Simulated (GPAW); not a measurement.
## Geometry or basis: what sets the conductance of a Au chain with a B atom bridging one bond

Aim: the conductance of a Au chain with a B atom bridging one bond after relaxation, and whether geometry, basis or functional moves it most.

Method: GPAW LCAO, PAW setups; relaxation of the junction within the symmetry of its start, lead ends held, in the first sound run; inputs show where later runs differ, in GPAW 26.7.0.

Report form: the programs' logs are mostly left out.

**1. Set-up**

The cell holds 13 atoms: 12 Au and 1 B. Cell: a = 9.000 Å, b = 9.000 Å, c = 31.400 Å, α = 90.0°, β = 90.0°, γ = 90.0°. Regions: left lead, 6 atoms (6 Au); channel, 1 atom (1 B); right lead, 6 atoms (6 Au). Vacuum lies along a and b. The structure is stacked along c, and the current runs across the ab planes.

**2. Relaxing the atoms**

Transmission follows bond lengths closely, so the atoms between the held lead ends are relaxed first, within whatever symmetry the start has.

Contents of run.py:

```python
import json
from ase import Atoms
from ase.constraints import FixAtoms
from ase.optimize import BFGS
from gpaw import GPAW, FermiDirac

device = Atoms(
    ['Au', 'Au', 'Au', 'Au', 'Au', 'Au', 'B', 'Au', 'Au', 'Au', 'Au', 'Au', 'Au'],
    positions=[
        [4.50000, 4.50000, 1.30000],
        [4.50000, 4.50000, 3.90000],
        [4.50000, 4.50000, 6.50000],
        [4.50000, 4.50000, 9.10000],
        [4.50000, 4.50000, 11.70000],
        [4.50000, 4.50000, 14.30000],
        [5.97000, 4.50000, 15.70000],
        [4.50000, 4.50000, 17.10000],
        [4.50000, 4.50000, 19.70000],
        [4.50000, 4.50000, 22.30000],
        [4.50000, 4.50000, 24.90000],
        [4.50000, 4.50000, 27.50000],
        [4.50000, 4.50000, 30.10000]],
    cell=[[9.0, 0.0, 0.0], [0.0, 9.0, 0.0], [0.0, 0.0, 31.4]],
    pbc=True)

device.set_constraint(FixAtoms([0, 1, 2, 3, 4, 8, 9, 10, 11, 12]))
device.calc = GPAW(mode='lcao', basis='dzp', xc='PBE', h=0.18,
                   kpts={'size': (1, 1, 3), 'gamma': True},
                   symmetry={'tolerance': 1e-3, 'extra_ids': [1, 1, 1, 1, 1, 0, 0, 0, 1, 1, 1, 1, 1]},
                   occupations=FermiDirac(0.1), maxiter=250,
                   mixer=dict(beta=0.1, nmaxold=8, weight=100.0),
                   convergence=dict(density=0.0001), txt='relax.txt')
path = []
opt = BFGS(device, maxstep=0.15)
opt.attach(lambda: path.append((device.get_potential_energy(), device.positions.tolist(), device.get_forces().tolist())))
relaxed = bool(opt.run(fmax=0.05, steps=50))
json.dump(dict(relaxed=relaxed, path=path, positions=device.positions.tolist(), moments=device.get_magnetic_moments().tolist(),
               forces=device.get_forces(apply_constraint=False).tolist()), open('result.json', 'w'))
```

Run with:

```sh
> OMP_NUM_THREADS=1 OPENBLAS_NUM_THREADS=1 python run.py
```

Elapsed: 92 s, on 1 thread of Arm Neoverse V2, shared host; peak memory 1.4 GiB.

No atom moved by 0.005 Å in the relaxation.

The relaxation lowered the energy of the cell by 5.1e-4 eV (energies extrapolated to zero smearing; the optimiser's log prints free energies). The largest force left on a free atom is 0.026 eV/Å.

**3. GPAW, dzp**

The script solves lead and junction separately, takes H and S in the orbital basis, and joins semi-infinite leads through their self-energies; the dzp basis is the working standard.

This step: GPAW LCAO, PAW setups; Landauer transmission from Green's functions with principal layers (ASE), zero bias (GPAW 26.7.0).

Contents of run.py:

```python
import json
import numpy as np
from ase import Atoms
from ase.transport.calculators import TransportCalculator
from gpaw import GPAW, FermiDirac
from gpaw.lcao.tools import get_lcao_hamiltonian
from scipy.linalg import eigh

# The junction with lead layers at both ends, along the third cell vector
device = Atoms(
    ['Au', 'Au', 'Au', 'Au', 'Au', 'Au', 'B', 'Au', 'Au', 'Au', 'Au', 'Au', 'Au'],
    positions=[
        [4.50000, 4.50000, 1.30000],
        [4.50000, 4.50000, 3.90000],
        [4.50000, 4.50000, 6.50000],
        [4.50000, 4.50000, 9.10000],
        [4.50000, 4.50000, 11.70000],
        [4.49887, 4.50000, 14.29703],
        [5.96551, 4.50000, 15.70000],
        [4.49887, 4.50000, 17.10297],
        [4.50000, 4.50000, 19.70000],
        [4.50000, 4.50000, 22.30000],
        [4.50000, 4.50000, 24.90000],
        [4.50000, 4.50000, 27.50000],
        [4.50000, 4.50000, 30.10000]],
    cell=[[9.0, 0.0, 0.0], [0.0, 9.0, 0.0], [0.0, 0.0, 31.4]],
    pbc=True)

# One principal layer of the lead: the first 3 atoms of the device
lead = Atoms(
    ['Au', 'Au', 'Au'],
    positions=[
        [4.50000, 4.50000, 1.30000],
        [4.50000, 4.50000, 3.90000],
        [4.50000, 4.50000, 6.50000]],
    cell=[[9.0, 0.0, 0.0], [0.0, 9.0, 0.0], [0.0, 0.0, 7.8]],
    pbc=True)

settings = dict(mode='lcao', basis='dzp', xc='PBE', h=0.2,
                occupations=FermiDirac(0.1), maxiter=250,
                mixer=dict(beta=0.1, nmaxold=8, weight=100.0),
                convergence=dict(density=0.0001))
energies = np.arange(-2, 2 + 1e-9, 0.025)
eta = 0.0001
n1, n2 = 1, 1
# k and -k transmit alike, so half of the mesh across the current serves
mesh = [(i, j) for i in range(n1) for j in range(n2) if (i, j) <= (-i % n1, -j % n2)]
weights = np.array([1 if (i, j) == (-i % n1, -j % n2) else 2 for i, j in mesh]) / (n1 * n2)

# [... helper functions left out ...]
fermi_lead = ground_state(lead, (1, 1, 15), 'lead.txt')
fermi_device = ground_state(device, (1, 1, 3), 'device.txt')
# [... loop over the mesh left out, but for ...]
        # Shift the lead onto the potential of the device's first layer
        shift = ((H[:, 0, 0] - H0[:, 0, 0]) / S0[0, 0]).real.mean()
# [...]
kT = 8.617333e-5 * 300
bias = [0.1, 0.2, 0.5, 1.0, 1.5, 2.0]
# [... integrals and printing left out ...]
```

The job ended after 42 s (1 thread; peak memory 1 GiB).

This step gave:

```
conductance                                    : 0.3373 G₀
largest coupling past the next principal layer : 2.46e-7 eV
largest misfit of the first principal layer    : 0.03534 eV
shift that aligns the lead                     : -0.01115 eV
basis functions of the junction                : 193
basis functions of a principal layer           : 45
transmission at the Fermi level (one spin)     : 0.3417
```

One spin. Table of transmission, zone mean by energy, zero at the Fermi level:

```
energy (eV)  transmission, zone mean
     -2.000                    0.939
     -1.900                     1.04
     -1.800                     1.08
     -1.700                     1.10
     -1.600                     1.09
     -1.500                     1.09
     -1.400                     1.09
     -1.300                     1.11
     -1.200                     1.13
     -1.100                     1.12
     -1.000                     1.14
     -0.950                     1.14
     -0.900                     1.14
     -0.800                     1.12
     -0.700                     1.06
     -0.600                    0.968
     -0.500                    0.888
     -0.400                    0.831
     -0.300                    0.779
     -0.200                    0.535
     -0.100                   0.0417
      0.000                    0.342
      0.100                    0.581
      0.200                    0.721
      0.300                    0.804
      0.400                    0.856
      0.500                    0.890
      0.600                    0.913
      0.700                    0.929
      0.800                    0.931
      0.900                    0.952
      1.000                    0.957
      1.100                    0.961
      1.200                    0.964
      1.300                    0.965
      1.350                    0.966
      1.400                    0.965
      1.500                    0.964
      1.600                    0.961
      1.700                    0.955
      1.800                    0.947
      1.900                    0.934
      2.000                    0.915
```

Not self-consistent under bias; the bias window is split evenly. Current through one cell, from the zero-bias transmission against bias:

| bias (V) | current through one cell, from the zero-bias transmission (μA) |
| --- | --- |
| 0.100 | 2.62 |
| 0.200 | 5.43 |
| 0.500 | 18.4 |
| 1.000 | 50.1 |
| 1.500 | 87.0 |
| 2.000 | 127 |

Transmission of the three most open eigenchannels against energy, zero at the Fermi level:

| energy (eV) | channel 1 | channel 2 | channel 3 |
| --- | --- | --- | --- |
| -2.000 | 0.637 | 0.154 | 0.148 |
| -1.900 | 0.732 | 0.162 | 0.142 |
| -1.800 | 0.794 | 0.160 | 0.130 |
| -1.700 | 0.836 | 0.147 | 0.113 |
| -1.600 | 0.870 | 0.126 | 0.0957 |
| -1.500 | 0.901 | 0.105 | 0.0808 |
| -1.400 | 0.934 | 0.0858 | 0.0699 |
| -1.300 | 0.969 | 0.0718 | 0.0642 |
| -1.200 | 0.998 | 0.0653 | 0.0617 |
| -1.100 | 0.975 | 0.0878 | 0.0521 |
| -1.000 | 0.983 | 0.0963 | 0.0472 |
| -0.900 | 0.994 | 0.0865 | 0.0431 |
| -0.800 | 0.994 | 0.0762 | 0.0391 |
| -0.700 | 0.945 | 0.0704 | 0.0352 |
| -0.600 | 0.861 | 0.0704 | 0.0307 |
| -0.500 | 0.778 | 0.0791 | 0.0260 |
| -0.400 | 0.705 | 0.101 | 0.0217 |
| -0.300 | 0.608 | 0.150 | 0.0183 |
| -0.200 | 0.358 | 0.161 | 0.0158 |
| -0.100 | 0.0417 | 4.5e-7 | 3.9e-9 |
| 0.000 | 0.342 | 8.0e-12 | 0 |
| 0.100 | 0.581 | 0 | 0 |
| 0.200 | 0.721 | 0 | 0 |
| 0.300 | 0.804 | 0 | 0 |
| 0.400 | 0.856 | 0 | 0 |
| 0.500 | 0.890 | 0 | 0 |
| 0.600 | 0.913 | 0 | 0 |
| 0.700 | 0.929 | 0 | 0 |
| 0.800 | 0.931 | 0 | 0 |
| 0.900 | 0.952 | 0 | 0 |
| 1.000 | 0.957 | 0 | 0 |
| 1.100 | 0.961 | 0 | 0 |
| 1.200 | 0.964 | 0 | 0 |
| 1.300 | 0.965 | 0 | 0 |
| 1.400 | 0.965 | 0 | 0 |
| 1.500 | 0.964 | 0 | 0 |
| 1.600 | 0.961 | 0 | 0 |
| 1.700 | 0.955 | 0 | 0 |
| 1.800 | 0.947 | 0 | 0 |
| 1.900 | 0.934 | 0 | 0 |
| 2.000 | 0.915 | 0 | 0 |

At -0.1 eV T drops to or jumps from 0.0417 where the lead's channel count changes: a band edge of the lead lies in the thermal window, and enters the average. Couplings past the next layer reach 2.5e-7 eV, small enough to drop; the matrix elements of the cell's first layer differ from the bulk lead's by up to 0.035 eV. That layer keeps its own values in the calculation, and only beyond it is the lead taken as perfect. The Fermi levels of lead and junction count from different zeros of potential, one for each periodic cell; with both set to zero, the small remaining shift is what aligns them. Without spin-orbit coupling, which is large for these atoms, channel counts and T are those of the scalar-relativistic bands. By hand: G = 0.3373 × 77.48 μS = 26.1 μS, a resistance of 38.3 kΩ; at 0.1 V a linear junction would pass 2.61 μA, and the integral over the bias window gives 2.62 μA.

**4. GPAW, szp: basis = "szp(dzp)"**

One radial function a shell plus polarisation makes the matrices smaller; the question is what that costs.

Changes to run.py since step 3:

```diff
@@ -38,3 +38,3 @@
 
-settings = dict(mode='lcao', basis='dzp', xc='PBE', h=0.2,
+settings = dict(mode='lcao', basis='szp(dzp)', xc='PBE', h=0.2,
                 occupations=FermiDirac(0.1), maxiter=250,
```

The job ended after 32 s (1 thread; peak memory 1 GiB).

Numbers from this step:

```yaml
conductance: 0.3253 G₀
largest_coupling_past_the_next_principal_layer: 2.47e-7 eV
largest_misfit_of_the_first_principal_layer: 0.03858 eV
shift_that_aligns_the_lead: -0.01532 eV
basis_functions_of_the_junction: 117
basis_functions_of_a_principal_layer: 27
transmission_at_the_fermi_level_one_spin: 0.3194
```

One spin. The transmission, zone mean by energy, zero at the Fermi level:

| energy (eV) | transmission, zone mean |
| --- | --- |
| -2.000 | 0.908 |
| -1.900 | 0.989 |
| -1.800 | 1.04 |
| -1.700 | 1.07 |
| -1.600 | 1.08 |
| -1.500 | 1.09 |
| -1.400 | 1.09 |
| -1.300 | 1.10 |
| -1.200 | 1.10 |
| -1.100 | 1.10 |
| -1.000 | 1.11 |
| -0.925 | 1.13 |
| -0.900 | 1.12 |
| -0.800 | 1.12 |
| -0.700 | 1.07 |
| -0.600 | 1.00 |
| -0.500 | 0.962 |
| -0.400 | 0.946 |
| -0.300 | 0.965 |
| -0.200 | 0.660 |
| -0.100 | 0.410 |
| 0.000 | 0.319 |
| 0.100 | 0.533 |
| 0.200 | 0.667 |
| 0.300 | 0.750 |
| 0.400 | 0.803 |
| 0.500 | 0.839 |
| 0.600 | 0.864 |
| 0.700 | 0.881 |
| 0.800 | 0.894 |
| 0.900 | 0.902 |
| 1.000 | 0.908 |
| 1.100 | 0.911 |
| 1.200 | 0.912 |
| 1.300 | 0.911 |
| 1.400 | 0.907 |
| 1.500 | 0.901 |
| 1.600 | 0.893 |
| 1.700 | 0.881 |
| 1.800 | 0.864 |
| 1.900 | 0.843 |
| 2.000 | 0.816 |

Not self-consistent under bias; the bias window is split evenly. Table of current through one cell, from the zero-bias transmission by bias:

| bias (V) | current through one cell, from the zero-bias transmission (μA) |
| --- | --- |
| 0.100 | 2.58 |
| 0.200 | 5.63 |
| 0.500 | 19.9 |
| 1.000 | 53.0 |
| 1.500 | 89.6 |
| 2.000 | 129 |

Transmission of the three most open eigenchannels against energy, zero at the Fermi level:

| energy (eV) | channel 1 | channel 2 | channel 3 |
| --- | --- | --- | --- |
| -2.000 | 0.776 | 0.0683 | 0.0645 |
| -1.900 | 0.841 | 0.0741 | 0.0737 |
| -1.800 | 0.887 | 0.0801 | 0.0753 |
| -1.700 | 0.919 | 0.0801 | 0.0723 |
| -1.600 | 0.944 | 0.0744 | 0.0661 |
| -1.500 | 0.965 | 0.0657 | 0.0593 |
| -1.400 | 0.983 | 0.0567 | 0.0537 |
| -1.300 | 0.996 | 0.0509 | 0.0491 |
| -1.200 | 0.997 | 0.0556 | 0.0437 |
| -1.100 | 0.990 | 0.0672 | 0.0401 |
| -1.000 | 0.978 | 0.0816 | 0.0397 |
| -0.900 | 0.988 | 0.0858 | 0.0359 |
| -0.800 | 0.993 | 0.0849 | 0.0363 |
| -0.700 | 0.942 | 0.0806 | 0.0360 |
| -0.600 | 0.871 | 0.0879 | 0.0360 |
| -0.500 | 0.811 | 0.109 | 0.0349 |
| -0.400 | 0.753 | 0.154 | 0.0329 |
| -0.300 | 0.672 | 0.256 | 0.0310 |
| -0.200 | 0.413 | 0.217 | 0.0306 |
| -0.100 | 0.230 | 0.165 | 0.0146 |
| 0.000 | 0.319 | 3.2e-11 | 6.3e-12 |
| 0.100 | 0.533 | 0 | 0 |
| 0.200 | 0.667 | 0 | 0 |
| 0.300 | 0.750 | 0 | 0 |
| 0.400 | 0.803 | 0 | 0 |
| 0.500 | 0.839 | 0 | 0 |
| 0.600 | 0.864 | 0 | 0 |
| 0.700 | 0.881 | 0 | 0 |
| 0.800 | 0.894 | 0 | 0 |
| 0.900 | 0.902 | 0 | 0 |
| 1.000 | 0.908 | 0 | 0 |
| 1.100 | 0.911 | 0 | 0 |
| 1.200 | 0.912 | 0 | 0 |
| 1.300 | 0.911 | 0 | 0 |
| 1.400 | 0.907 | 0 | 0 |
| 1.500 | 0.901 | 0 | 0 |
| 1.600 | 0.893 | 0 | 0 |
| 1.700 | 0.881 | 0 | 0 |
| 1.800 | 0.864 | 0 | 0 |
| 1.900 | 0.843 | 0 | 0 |
| 2.000 | 0.816 | 0 | 0 |

The conductance, 0.325 G₀, lies 3.6 % below that of the dzp run.

**5. GPAW, sz: basis = "sz(dzp)"**

One function for each valence shell of the setup, as for a first survey of a large system.

Changes to run.py since step 4:

```diff
@@ -38,3 +38,3 @@
 
-settings = dict(mode='lcao', basis='szp(dzp)', xc='PBE', h=0.2,
+settings = dict(mode='lcao', basis='sz(dzp)', xc='PBE', h=0.2,
                 occupations=FermiDirac(0.1), maxiter=250,
```

Run time: 25 s. Hardware: 1 thread; peak memory 0.97 GiB.

Numbers from this step:

```
conductance                                 : 0.3280 G₀
largest misfit of the first principal layer : 0.03693 eV
shift that aligns the lead                  : -0.01685 eV
basis functions of the junction             : 76
basis functions of a principal layer        : 18
transmission at the Fermi level (one spin)  : 0.3256
```

One spin. The transmission, zone mean by energy, zero at the Fermi level:

energy (eV), transmission, zone mean and a bar from the least value:
```
   -2.000       1.00 ##########################
   -1.800       1.08 #############################
   -1.600       1.10 ##############################
   -1.400       1.09 ##############################
   -1.200       1.08 #############################
   -1.000       1.08 #############################
   -0.850       1.10 ##############################
   -0.800       1.09 ##############################
   -0.600       0.99 ##########################
   -0.400       0.93 #######################
   -0.200       0.59 ##########
    0.000       0.33 
    0.200       0.64 ############
    0.400       0.77 #################
    0.600       0.82 ###################
    0.800       0.84 ####################
    1.000       0.85 ####################
    1.200       0.84 ####################
    1.400       0.83 ###################
    1.600       0.80 ##################
    1.800       0.75 ################
    2.000       0.68 ##############
```

The conductance, 0.328 G₀, lies 2.8 % below that of the dzp run.

**6. LDA in the dzp basis: xc = "LDA"**

Back in the dzp basis, the functional changes from PBE to LDA, to set the spread between functionals beside that between bases.

Changes to run.py since step 5:

```diff
@@ -38,3 +38,3 @@
 
-settings = dict(mode='lcao', basis='sz(dzp)', xc='PBE', h=0.2,
+settings = dict(mode='lcao', basis='dzp', xc='LDA', h=0.2,
                 occupations=FermiDirac(0.1), maxiter=250,
```

Run time: 30 s. Hardware: 1 thread; peak memory 1 GiB.

This step gave:

```
conductance                                    : 0.2731 G₀
largest coupling past the next principal layer : 2.28e-7 eV
largest misfit of the first principal layer    : 0.03485 eV
shift that aligns the lead                     : -0.01315 eV
basis functions of the junction                : 193
basis functions of a principal layer           : 45
transmission at the Fermi level (one spin)     : 0.2664
```

One spin. Transmission, zone mean against energy, zero at the Fermi level:

```csv
energy (eV),"transmission, zone mean"
-2.000,0.985
-1.800,1.13
-1.700,1.14
-1.600,1.14
-1.400,1.12
-1.200,1.13
-1.000,1.14
-0.800,1.12
-0.600,0.985
-0.400,0.879
-0.200,0.618
0.000,0.266
0.200,0.700
0.400,0.852
0.600,0.914
0.800,0.945
1.000,0.960
1.200,0.966
1.325,0.967
1.400,0.966
1.600,0.960
1.800,0.943
2.000,0.905
```

The conductance, 0.273 G₀, lies 19 % below that of the dzp run. At -0.075 eV T drops to or jumps from 0.0396 where the lead's channel count changes: a band edge of the lead lies in the thermal window, and enters the average.

**7. Without the relaxation: geometry = "as built"**

The dzp basis with PBE on the structure as first built shows what the relaxation was worth.

Changes to run.py since step 6:

```diff
@@ -17,5 +17,5 @@
         [4.50000, 4.50000, 11.70000],
-        [4.49887, 4.50000, 14.29703],
-        [5.96551, 4.50000, 15.70000],
-        [4.49887, 4.50000, 17.10297],
+        [4.50000, 4.50000, 14.30000],
+        [5.97000, 4.50000, 15.70000],
+        [4.50000, 4.50000, 17.10000],
         [4.50000, 4.50000, 19.70000],
@@ -38,3 +38,3 @@
 
-settings = dict(mode='lcao', basis='dzp', xc='LDA', h=0.2,
+settings = dict(mode='lcao', basis='dzp', xc='PBE', h=0.2,
                 occupations=FermiDirac(0.1), maxiter=250,
```

The job ended after 42 s (1 thread; peak memory 1 GiB).

This step gave:

* conductance: 0.3486 G₀
* largest coupling past the next principal layer: 2.46e-7 eV
* largest misfit of the first principal layer: 0.03515 eV
* shift that aligns the lead: -0.01108 eV
* transmission at the Fermi level (one spin): 0.3538

The conductance, 0.349 G₀, lies 3.3 % above that of the dzp run. At -0.1 eV T drops to or jumps from 0.0491 where the lead's channel count changes: a band edge of the lead lies in the thermal window, and enters the average.

**8. All levels side by side**

Times are for 1 thread of Arm Neoverse V2, shared host. The series side by side:

| no. | run | conductance (G₀) | time | memory (GiB) |
| --- | --- | --- | --- | --- |
| 1 | dzp | 0.3373 | 42 s | 1.0 |
| 2 | szp | 0.3253 | 32 s | 1 |
| 3 | sz | 0.3280 | 25 s | 0.97 |
| 4 | dzp LDA | 0.2731 | 30 s | 1.0 |
| 5 | asbuilt | 0.3486 | 42 s | 1.0 |

(Continued in part 2 of 2.)

[Logs are printed without paths, hosts, clocks, repeated set-up lines and the standing remarks that a program may print on its own settings, such as how far it seeks lower states.]

[Hosts, paths, dates, database ids (printed as entryN), source tags and the programs' standing remarks are cut or masked in the printed files.]
